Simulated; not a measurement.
## HfGe2As4 monolayer in a perpendicular field

Aim: how the HfGe2As4 monolayer screens a field along its normal, and what the field does to its bands. A positive field points along +c.

Main program and level: unnamed code; plane-wave DFT, PBE-D3(BJ), built-in PAW.

## Step 1: The starting structure

The cell holds 7 atoms: 4 As, 2 Ge and 1 Hf. Its edges and angles: a = 3.730 Å, b = 3.730 Å, c = 50.570 Å, α = 90.0°, β = 90.0°, γ = 120.0°. Vacuum lies along c.

## Step 2: Relaxing the slab

The starting cell is a guess, so the in-plane lattice and the atoms are relaxed first, with the slab cut off from its images along the normal.

input.yaml reads:

```yaml
crystal:
  lattice:
    - [3.73, 0.0, 0.0]
    - [-1.865, 3.2302747561, 0.0]
    - [0.0, 0.0, 50.5703425596]
  atoms:
    - { symbol: As, position: [0.0, 0.0, 0.4033984934] }
    - { symbol: Ge, position: [0.3333333333, 0.6666666667, 0.4204638049] }
    - { symbol: As, position: [0.3333333333, 0.6666666667, 0.4663404963] }
    - { symbol: Hf, position: [0.0, 0.0, 0.5] }
    - { symbol: As, position: [0.3333333333, 0.6666666667, 0.5336595037] }
    - { symbol: Ge, position: [0.3333333333, 0.6666666667, 0.5795361951] }
    - { symbol: As, position: [0.0, 0.0, 0.5966015066] }
  periodic: [true, true, false]
kpoints:
  mp_grid: { grid: [12, 12, 1] }
hamiltonian:
  xc: pbe
  dispersion: d3bj
scf:
  occupations: { method: fermi_dirac, width: 0.05 }
  convergence: { dr2_threshold: 1.0e-09 }
relax:
  f_tol: 0.004
  max_steps: 90
  cell: {}
output:
  write_potential: true
  write_density: true
  volumetric_format: npy
```

Launch:

```bash
dft run input.yaml --threads 4 --pin off --max-ram 6144MiB --backend cpu --events-out ev --progress --plain --runs-dir out
```

Numbers of over 12 decimals in the logs are rounded to 6 here.

The log of the run:

```text
Warning: relax.cell: scf.convergence.dr2_threshold = 1e-9 eV is looser than the 1.79089305052e-10 eV advised for a relaxation that steers and ends on the stress (1e-10 eV for each atom of the cell: 7, times the square of relax.cell.stress_2d_tol = 0.05 N/m over 19.8 Å (the atoms' height at the walk's start and 5 Å past either face), 2.529e-2 GPa, over a crystal's default 0.05). What an SCF threshold leaves in a stress goes as its square root, and in the free energy as the threshold itself, and one threshold admits the most on a small cell: [figures from the program's tests cut] Set scf.convergence.dr2_threshold to 1.79089305052e-10 eV or tighter. [rest of the remark cut]
Engine: dft, x86_64-unknown-linux-gnu
Pseudopotentials: kind: paw
Pseudopotential: As, paw, valence charge 15, recommended cutoff 420 eV (normal), As.paw
Pseudopotential: Ge, paw, valence charge 14, recommended cutoff 420 eV (normal), Ge.paw
Pseudopotential: Hf, paw, valence charge 26, recommended cutoff 420 eV (normal), Hf.paw
Functional definition: PBE
  parameter kappa = 0.804
  parameter beta = 0.066725
  exchange = pbe_x(kappa = kappa, mu = beta*pi^2/3)
  correlation = pbe_c(beta = beta)
Crystal: 7 atoms, lattice volume = 609.318 Å³
Basis set: ecut = 420 eV, 11941 PW (Γ), exchange–correlation on 50×50×720 points (8 copies of the dense FFT grid, shifted against one another)
Bands: 69, of which v1, the nominal top of the filled ones, is band 57 counted from 1 (56 counted from 0)
Symmetry: 12 space group operations
Space group: P-6m2 (ITA 187), of the structure as read, at distance tolerance 8.5e-5 Å
k-points: 19 of 144 (time reversal used)
Non-local potential: As, projectors of the file, l = 0: 2, l = 1: 2, l = 2: 3, l = 3: 1
Non-local potential: Ge, projectors of the file, l = 0: 2, l = 1: 2, l = 2: 3, l = 3: 1
Non-local potential: Hf, projectors of the file, l = 0: 3, l = 1: 2, l = 2: 2, l = 3: 3
PAW form: soft (Blöchl's): semilocal exchange-correlation on the pseudo side does not see the compensation charge
PAW one-centre angular grid: As, 590 points (default); XC on 64 Gauss nodes
PAW one-centre angular grid: Ge, 590 points (default); XC on 64 Gauss nodes
PAW one-centre angular grid: Hf, 590 points (default); XC on 64 Gauss nodes
Initial density: superposition of atomic densities (neutral atoms: chi_scale 0, normalization atom), corrected by the library's trained network
Initial wavefunctions: pseudopotential atomic-orbital guess
Functional: x = pbe(κ = 0.804, μ = 0.219515), c = pbe(β = 0.066725)
SCF iter   1: F=—  HF=-43738.266712 eV  |F-HF|=—  |Δ(HF+E_count)|=         —  Δρ=1.81e-3  dr2=1.10e-1  ethr=1.77e-3  ⟨swp⟩=10.1  Hψ=6346  notcnv=0  defer=35
preconditioner: auto → LDOS  [metal: Δε(μ)=0.050 eV  Ē_g=11.045 eV  σ=0.050 eV  W_gap=0.24  n_scr=98 (ndim 8)  ℏωp=10.2 eV  f_vac=0.736  D(μ)=1.68/eV (n_scr^D=10)  β→1.0]
SCF iter   2: F=—  HF=-43738.264523 eV  |F-HF|=—  |Δ(HF+E_count)|=   2.19e-3  Δρ=1.25e-3  dr2=1.29e-1  ethr=9.68e-5  ⟨swp⟩=3.9  Hψ=3109  notcnv=0  defer=75
SCF iter   3: F=—  HF=-43738.253418 eV  |F-HF|=—  |Δ(HF+E_count)|=   1.11e-2  Δρ=2.78e-4  dr2=5.95e-3  ethr=9.68e-5  ⟨swp⟩=3.2  Hψ=1701  notcnv=0  defer=75
SCF iter   4: F=—  HF=-43738.252902 eV  |F-HF|=—  |Δ(HF+E_count)|=   5.17e-4  Δρ=1.79e-4  dr2=1.27e-3  ethr=5.22e-6  ⟨swp⟩=3.3  Hψ=1974  notcnv=0  defer=75
SCF iter   5: F=—  HF=-43738.252654 eV  |F-HF|=—  |Δ(HF+E_count)|=   2.48e-4  Δρ=4.23e-5  dr2=3.42e-5  ethr=1.11e-6  ⟨swp⟩=3.1  Hψ=1935  notcnv=0  defer=75
SCF iter   6: F=—  HF=-43738.252660 eV  |F-HF|=—  |Δ(HF+E_count)|=   6.28e-6  Δρ=1.52e-5  dr2=2.91e-6  ethr=3.00e-8  ⟨swp⟩=3.3  Hψ=2744  notcnv=0  defer=75
SCF iter   7: F=—  HF=-43738.252691 eV  |F-HF|=—  |Δ(HF+E_count)|=   3.14e-5  Δρ=5.90e-6  dr2=2.21e-7  ethr=2.55e-9  ⟨swp⟩=2.9  Hψ=2716  notcnv=0  defer=75
SCF iter   8: F=—  HF=-43738.252691 eV  |F-HF|=—  |Δ(HF+E_count)|=   1.66e-7  Δρ=2.17e-6  dr2=2.35e-8  ethr=1.93e-10  ⟨swp⟩=3.3  Hψ=2810  notcnv=0  defer=75
SCF iter   9: F=—  HF=-43738.252691 eV  |F-HF|=—  |Δ(HF+E_count)|=   1.93e-8  Δρ=7.30e-7  dr2=4.90e-9  ethr=2.06e-11  ⟨swp⟩=3.2  Hψ=2799  notcnv=0  defer=75
SCF iter  10: F=-43738.252691 eV  HF=-43738.252691 eV  |F-HF|=7.17e-9  |Δ(HF+E_count)|=   4.37e-9  Δρ=2.83e-7  dr2=4.84e-10  ethr=1.00e-12  ⟨swp⟩=9.2  Hψ=10081  notcnv=0
SCF 1 converged in 10 iterations: F = -43738.252691 eV  dr2 = 4.84e-10
  greatest PAW one-centre occupation: 0.999 electrons in one spin orbital (limit 2), on the As atom at site 0 (counted from 0), in its partial waves of l = 2
relax step   1: F+E_penalty+E_count = -43738.25269150 eV  Δ(F+E_penalty+E_count) = +0.000e0 eV  max|allowed force component| = 2.792e0 eV/Å  Δτ_max = 0.0000 Å  P = +7.623 N/m  Ω = 609.318 Å³  fix = [c, alpha, beta]  reactions: c +0.000 N/m  (10 SCF iters, accepted)
Crystal: 7 atoms, lattice volume = 609.649 Å³
Initial density: handed on by an earlier stage of this run
Initial wavefunctions: those handed on with the density
iter 1 solved again at ethr=4.03e-4 eV; its pass at ethr=3.10e-3 eV (dr2=4.59e-1 eV) is discarded
SCF iter   1: F=—  HF=-43739.404328 eV  |F-HF|=—  |Δ(HF+E_count)|=         —  Δρ=6.69e-3  dr2=4.61e-1  ethr=4.03e-4  ⟨swp⟩=5.0  Hψ=6556  notcnv=0  defer=2
preconditioner: auto → LDOS  [metal: Δε(μ)=0.035 eV  Ē_g=10.884 eV  σ=0.050 eV  W_gap=0.17  n_scr=98 (ndim 8)  ℏωp=10.2 eV  f_vac=0.731  D(μ)=1.41/eV (n_scr^D=10)  β→1.0]
SCF iter   2: F=—  HF=-43739.383065 eV  |F-HF|=—  |Δ(HF+E_count)|=   2.13e-2  Δρ=4.10e-3  dr2=3.45e-1  ethr=4.03e-4  ⟨swp⟩=5.7  Hψ=3553  notcnv=0  defer=13
SCF iter   3: F=—  HF=-43739.300681 eV  |F-HF|=—  |Δ(HF+E_count)|=   8.24e-2  Δρ=8.40e-4  dr2=1.22e-2  ethr=3.03e-4  ⟨swp⟩=4.2  Hψ=2468  notcnv=0  defer=82
SCF iter   4: F=—  HF=-43739.299201 eV  |F-HF|=—  |Δ(HF+E_count)|=   1.48e-3  Δρ=3.12e-4  dr2=3.80e-3  ethr=1.07e-5  ⟨swp⟩=3.4  Hψ=2307  notcnv=0  defer=82
SCF iter   5: F=—  HF=-43739.298690 eV  |F-HF|=—  |Δ(HF+E_count)|=   5.11e-4  Δρ=1.32e-4  dr2=2.82e-4  ethr=3.33e-6  ⟨swp⟩=3.0  Hψ=1744  notcnv=0  defer=82
SCF iter   6: F=—  HF=-43739.298714 eV  |F-HF|=—  |Δ(HF+E_count)|=   2.39e-5  Δρ=5.17e-5  dr2=1.41e-5  ethr=2.47e-7  ⟨swp⟩=3.3  Hψ=2290  notcnv=0  defer=82
SCF iter   7: F=—  HF=-43739.298762 eV  |F-HF|=—  |Δ(HF+E_count)|=   4.76e-5  Δρ=2.12e-5  dr2=3.37e-6  ethr=1.24e-8  ⟨swp⟩=3.1  Hψ=2742  notcnv=0  defer=82
SCF iter   8: F=—  HF=-43739.298794 eV  |F-HF|=—  |Δ(HF+E_count)|=   3.27e-5  Δρ=7.95e-6  dr2=3.01e-7  ethr=2.96e-9  ⟨swp⟩=3.0  Hψ=2906  notcnv=0  defer=84
[...]
SCF 3 converged in 10 iterations: F = -43739.411697 eV  dr2 = 4.26e-10
relax step   3: F+E_penalty+E_count = -43739.41169676 eV  Δ(F+E_penalty+E_count) = -1.129e-1 eV  max|allowed force component| = 1.018e-1 eV/Å  Δτ_max = 0.0598 Å  P = +1.660 N/m  Ω = 626.433 Å³  energy of the carried Pulay correction = -7.993e-4 eV  fix = [c, alpha, beta]  reactions: c +0.000 N/m  (10 SCF iters, accepted)
[...]
relax step   4: F+E_penalty+E_count = -43739.42334833 eV  Δ(F+E_penalty+E_count) = -1.165e-2 eV  max|allowed force component| = 5.320e-2 eV/Å  Δτ_max = 0.0264 Å  P = -0.009 N/m  Ω = 639.047 Å³  energy of the carried Pulay correction = -1.374e-3 eV  fix = [c, alpha, beta]  reactions: c -0.000 N/m  (9 SCF iters, accepted)
[...]
relax step   5: F+E_penalty+E_count = -43739.42389965 eV  Δ(F+E_penalty+E_count) = -5.513e-4 eV  max|allowed force component| = 7.198e-3 eV/Å  Δτ_max = 0.0130 Å  P = -0.007 N/m  Ω = 637.986 Å³  energy of the carried Pulay correction = -1.326e-3 eV  fix = [c, alpha, beta]  reactions: c -0.000 N/m  (8 SCF iters, accepted)
[...]
relax step   6: F+E_penalty+E_count = -43739.42390194 eV  Δ(F+E_penalty+E_count) = -2.286e-6 eV  max|allowed force component| = 1.959e-3 eV/Å  Δτ_max = 0.0007 Å  P = +0.003 N/m  Ω = 638.050 Å³  energy of the carried Pulay correction = -1.329e-3 eV  fix = [c, alpha, beta]  reactions: c +0.000 N/m  (5 SCF iters, accepted)
Basis set: ecut = 420 eV, 12481 PW (Γ), exchange–correlation on 54×54×720 points (8 copies of the dense FFT grid, shifted against one another)
Initial wavefunctions: pseudopotential atomic-orbital guess (no wavefunctions were taken with the density)
iter 1 solved again at ethr=4.49e-7 eV; its pass at ethr=3.10e-3 eV (dr2=5.12e-4 eV) is discarded
SCF iter   1: F=—  HF=-43739.397406 eV  |F-HF|=—  |Δ(HF+E_count)|=         —  Δρ=3.79e-4  dr2=2.94e-5  ethr=4.49e-7  ⟨swp⟩=6.5  Hψ=11345  notcnv=0
preconditioner: auto → LDOS  [metal: Δε(μ)=0.102 eV  Ē_g=10.684 eV  σ=0.050 eV  W_gap=0.47  n_scr=110 (ndim 8)  ℏωp=10.0 eV  f_vac=0.730  D(μ)=1.05/eV (n_scr^D=8)  β→1.0]
SCF iter   2: F=—  HF=-43739.425351 eV  |F-HF|=—  |Δ(HF+E_count)|=   2.79e-2  Δρ=2.57e-5  dr2=5.43e-5  ethr=2.57e-8  ⟨swp⟩=4.3  Hψ=3685  notcnv=0  defer=9
SCF iter   3: F=—  HF=-43739.425338 eV  |F-HF|=—  |Δ(HF+E_count)|=   1.24e-5  Δρ=2.77e-5  dr2=3.36e-5  ethr=2.57e-8  ⟨swp⟩=3.9  Hψ=2849  notcnv=0  defer=11
SCF iter   4: F=—  HF=-43739.425308 eV  |F-HF|=—  |Δ(HF+E_count)|=   3.08e-5  Δρ=8.34e-6  dr2=1.03e-6  ethr=2.57e-8  ⟨swp⟩=2.4  Hψ=1604  notcnv=0  defer=11
SCF iter   5: F=—  HF=-43739.425361 eV  |F-HF|=—  |Δ(HF+E_count)|=   5.34e-5  Δρ=5.18e-6  dr2=4.84e-7  ethr=9.05e-10  ⟨swp⟩=3.3  Hψ=2849  notcnv=0  defer=11
SCF iter   6: F=—  HF=-43739.425365 eV  |F-HF|=—  |Δ(HF+E_count)|=   4.42e-6  Δρ=8.79e-7  dr2=1.40e-8  ethr=4.25e-10  ⟨swp⟩=2.9  Hψ=2679  notcnv=0  defer=12
SCF iter   7: F=—  HF=-43739.425365 eV  |F-HF|=—  |Δ(HF+E_count)|=   1.44e-9  Δρ=2.98e-7  dr2=1.49e-9  ethr=1.23e-11  ⟨swp⟩=3.3  Hψ=2731  notcnv=0  defer=12
SCF iter   8: F=-43739.425365 eV  HF=-43739.425365 eV  |F-HF|=1.90e-8  |Δ(HF+E_count)|=   1.77e-8  Δρ=7.74e-8  dr2=3.26e-11  ethr=1.00e-12  ⟨swp⟩=18.5  Hψ=10695  notcnv=0
SCF 7 converged in 8 iterations: F = -43739.425365 eV  dr2 = 3.26e-11
relax step   7: F+E_penalty+E_count = -43739.42536541 eV  Δ(F+E_penalty+E_count) = -1.463e-3 eV  max|allowed force component| = 1.800e-3 eV/Å  Δτ_max = 0.0000 Å  P = +0.012 N/m  Ω = 638.050 Å³  fix = [c, alpha, beta]  reactions: c +0.000 N/m  stress off target by 1.20e-2 N/m on what of the cell is left free  SCF on the basis re-selected at this cell (its energy is not comparable with the rows above)  (8 SCF iters)
basis re-selected at this cell: Δ(F+E_penalty+E_count) = -1.463e-3 eV, ΔP = +0.009 N/m vs the last step (what re-selecting the basis moved, of the pressure what is left beyond the Pulay correction that the steps carried, after the strain that the cell walked since its last selection, with what the two solves' SCF thresholds leave and, on support functions, any second-order correction that the steps lacked; it is no measure of the basis error at this ecutwfc). The dense FFT grid was sized anew with the basis: this SCF ran on 27×27×360 points, the steps before it on 25×25×360, so part of this shift can come from that change (see relax.cell in the input reference). [rest of the remark cut]
WARN: The output density's exchange-correlation potential varies sharply where the density is thin. Do not read a vacuum level from v_tot or v_xc, or from such a field of the output density. On a cell that repeats whose density bears no net charge and no dipole along the vacuum's axis use v_es (v_loc + v_h of the components); under efield.dipole_correction with no amplitude use v_es + v_field, which holds any externa [...]
SCF converged after 8 iterations
Free energy (F): -43739.425365 eV
Harris-Foulkes:  -43739.425365 eV  (|F-HF|=1.90e-8)
Internal energy: -43739.416791 eV  (E = F + TS)
E sigma→0 (E₀):  -43739.421078 eV
Entropy (-TS):   -0.008574 eV (-1.225 meV/atom)
Fermi energy:    -4.977880 eV
--- Per-component energies (eV) ---
  E_band       = -3095.479026
  E_kinetic    = 1057.413451
  E_local      = -834016.679475  (includes V_loc(G=0)·N_el)
  E_nonlocal   = -3089.831256
  E_hartree    = 415968.557240
  E_xc         = -767.238137
  E_vxc        = -711.271648  (∫ρ·V_xc dr)
  E_paw        = -18307.034828  (= ΣΔE_a)
  E_vpaw       = 1727.774726  (= ΣTr[D̂ρ^β])
  E_aug_tail   = 0.000611  (compensation charges beyond the density's cutoff)
  E_ewald      = 395417.549478
  E_disp       = -2.153875  (pairwise vdW)
  E_smearing   = -0.008574  (= −TS)
  E_closure    = 0.000000  (closes the sum)
  Σ components = -43739.425365   (vs F -43739.425365, Δ=0.00e0)
--- Forces (eV/Å), atoms counted from 1 ---
  atom   1  As     0.00000000    -0.00000000    -0.00022577
  atom   2  Ge    -0.00000000    -0.00000000     0.00180003
  atom   3  As    -0.00000000    -0.00000000    -0.00165050
  atom   4  Hf     0.00000000    -0.00000000     0.00000000
  atom   5  As     0.00000000    -0.00000000     0.00165050
  atom   6  Ge     0.00000000    -0.00000000    -0.00180003
  atom   7  As     0.00000000    -0.00000000     0.00022577
  max |Σ_I F_I| component: 4.83e-16 eV/Å
--- 2D stress c σ (N/m, compression-positive) ---
        0.011971       0.000000       0.000000
        0.000000       0.011971       0.000000
        0.000000       0.000000       0.000000
  P = ½ c Tr σ = 0.0120 N/m
--- Band table (eV; the first three rows and the last of 19) ---
  k-point 0: bands = [... 53 lower, -5.5878, -5.5878, -4.8974, -4.8974, -4.3403, -3.8430, -3.2464, -1.8626, ... 8 higher]
  k-point 1: bands = [... 53 lower, -5.7257, -5.7005, -5.0987, -5.0251, -4.0559, -3.1866, -2.9563, -1.9679, ... 8 higher]
  k-point 2: bands = [... 53 lower, -5.9085, -5.8517, -5.5401, -5.3311, -4.1071, -2.9385, -2.9337, -1.9495, ... 8 higher]
  k-point 18: bands = [... 53 lower, -7.5139, -7.2154, -6.4566, -5.6080, -3.6031, -3.5340, -2.6717, -2.3637, ... 8 higher]
  the weakly bound empty levels are not read free of the cell's end (no_gap_told)
--- Relaxed structure (6 steps of the walk, 6 accepted, 1 SCFs on fresh bases) ---
  F+E_penalty+E_count = -43739.42536541 eV   max|allowed force component| = 1.800e-3 eV/Å   (the final SCF, on the basis selected at the relaxed cell)
  cell:  # Å, volume = 638.0502 Å³
    - [3.816930, 0.0, 0]
    - [-1.908465, 3.305558, 0]
    - [0, 0, 50.5703425596]
  atoms:
    - { symbol: As, position: [1.1537266380573013e-17, -5.1357255561990634e-17, 0.399557] }
    - { symbol: Ge, position: [0.333333, 0.666667, 0.421813] }
    - { symbol: As, position: [0.333333, 0.666667, 0.469741] }
    - { symbol: Hf, position: [1.0573552618554981e-17, -5.135725556199064e-17, 0.500000] }
    - { symbol: As, position: [0.333333, 0.666667, 0.530259] }
    - { symbol: Ge, position: [0.333333, 0.666667, 0.578187] }
    - { symbol: As, position: [9.609838856536955e-18, -5.1357255561990634e-17, 0.600443] }
```

Elapsed: 1.9 min, on 4 threads of Intel Xeon Platinum 8375C at 2.90GHz (Ice Lake), shared host; peak memory 1.7 GiB.

The steps of the relaxation:

| step | energy less that of the first step (eV) | largest force component (eV/Å) | volume (Å³) |
| --- | --- | --- | --- |
| 1 | 0.0000 | 2.7918 | 609.32 |
| 2 | -1.0461 | 0.5779 | 609.65 |
| 3 | -1.1590 | 0.1018 | 626.43 |
| 4 | -1.1707 | 0.0532 | 639.05 |
| 5 | -1.1712 | 0.0072 | 637.99 |
| 6 | -1.1712 | 0.0020 | 638.05 |
| 7* | -1.1727 | 0.0018 | 638.05 |

Relaxation steps marked * repeat the geometry before them on a plane-wave basis chosen anew for their cell, so energy and pressure can jump there.

Forces are held to the 12 operations that the run works with; a distortion that breaks them can't arise in this run.

| cell as run | before | after | change |
| --- | --- | --- | --- |
| a (Å) | 3.730 | 3.817 | +2.3 % |
| b (Å) | 3.730 | 3.817 | +2.3 % |

The atoms that moved most (Å, along periodic axes as changes of fractional coordinates times the final cell, across vacuum about the mean position):

| atom | dx | dy | dz | length |
| --- | --- | --- | --- | --- |
| As1 | 0.000 | 0.000 | -0.194 | 0.194 |
| As7 | 0.000 | 0.000 | 0.194 | 0.194 |
| As5 | 0.000 | 0.000 | -0.172 | 0.172 |
| As3 | 0.000 | 0.000 | 0.172 | 0.172 |
| Ge6 | 0.000 | 0.000 | -0.068 | 0.068 |
| Ge2 | 0.000 | 0.000 | 0.068 | 0.068 |

Numbers from this step:

```
energy at zero smearing : -43739.4211 eV
```

The lattice constant a goes from 3.730 to 3.817 Å.

[end of part 1 of 2]

[Logs are printed without paths, hosts, clocks, repeated set-up lines and the standing remarks that a program may print on its own settings, such as how far it seeks lower states.]

[Hosts, paths, dates, database ids (printed as entryN), source tags and the programs' standing remarks are cut or masked in the printed files.]

[Maps of the electrostatic potential energy from the program leave out the sawtooth potential of an applied field or a dipole correction, so their vacuum need not be flat; planar profiles and work functions include it.]
